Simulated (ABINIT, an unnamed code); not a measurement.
Computed results, one entry a study.

```cif
data_inse
_symmetry_space_group_name_H-M 'P 1'
_symmetry_Int_Tables_number 1
_cell_length_a 3.9029
_cell_length_b 3.9029
_cell_length_c 18.1000
_cell_angle_alpha 90.000
_cell_angle_beta 90.000
_cell_angle_gamma 120.000
_cell_volume 238.77
loop_
_atom_site_label
_atom_site_type_symbol
_atom_site_fract_x
_atom_site_fract_y
_atom_site_fract_z
_atom_site_occupancy
In1 In 0.33333 0.66667 0.57358 1
In2 In 0.33333 0.66667 0.42642 1
Se3 Se 0.66667 0.33333 0.64218 1
Se4 Se 0.66667 0.33333 0.35782 1
_calc_subject 'InSe (P-6m2): from the cell to the phonon bands'
_calc_method 'DFT LDA, scalar-relativistic, plane waves, HGH norm-conserving pseudopotentials'
_calc_program 'ABINIT 10.8.3'
_calc_settings_of_one_run 'cutoff 20 Ha, 9×9×1 k-mesh, nonlocal form spherical harmonics, fixed occupations, tolvrs 1.00e-10, 3×3×1 q-mesh'
_calc_notes 'The program’s warnings: Pseudopotential file pspxc: 1, not equal TO input ixc: 7 
 and ASR/=0 not allowed with q/=0 => ASR reset to 0 locally 
. These are harmonic frequencies at zero temperature: anharmonic shifts and linewidths and thermal expansion are left out. The sheet is repeated along c with vacuum between and no cut of the Coulomb interaction; dielectric tensors refer to the cell with its vacuum, no LO-TO term enters the bands, and the bending branch near Γ is rough. The HGH files keep few electrons and have no core correction, which is cheap but rough for In. A run in a second program is left out, since it treats the direction across the vacuum otherwise.'
_calc_space_group_after_relaxation 'P-6m2'
_calc_area_per_atom '3.30 Å²'
_calc_highest_optical_zone_centre_mode_no_lo_to_term '236.8 cm⁻¹'
_calc_lowest_optical_zone_centre_mode '41.6 cm⁻¹'
_calc_q_mesh '3×3×1'
_calc_lowest_mode_on_the_q_mesh_acoustic_ones_at_the_zone_centre_apart '41.6 cm⁻¹'
_calc_imaginary_modes_on_the_q_mesh 'none'
```

Wall times in the study that this comes from, which may hold more runs than are used here (LDA, InSe, 4 atoms), on shared hosts:

| program | run | k-mesh | cutoff | q-mesh | hardware | runs | wall time |
| --- | --- | --- | --- | --- | --- | --- | --- |
| unnamed code | SCF | 6×6×1 | 1170.1 eV | – | 4 threads of Arm Neoverse V2 | 1 | 12 s |
| unnamed code | cell relaxation | 6×6×1 | 1170.1 eV | – | 4 threads of Arm Neoverse V2 | 1 | 88 s |

Each time is that of one step. Some steps read the files of earlier runs, which need not all be listed here.

[Host names and launcher messages were left out of these logs when they were recorded.]

[Logs are printed without paths, hosts, clocks, repeated set-up lines and the standing remarks that a program may print on its own settings, such as how far it seeks lower states.]

[Hosts, paths, dates, database ids (printed as entryN), source tags and the programs' standing remarks are cut or masked in the printed files.]
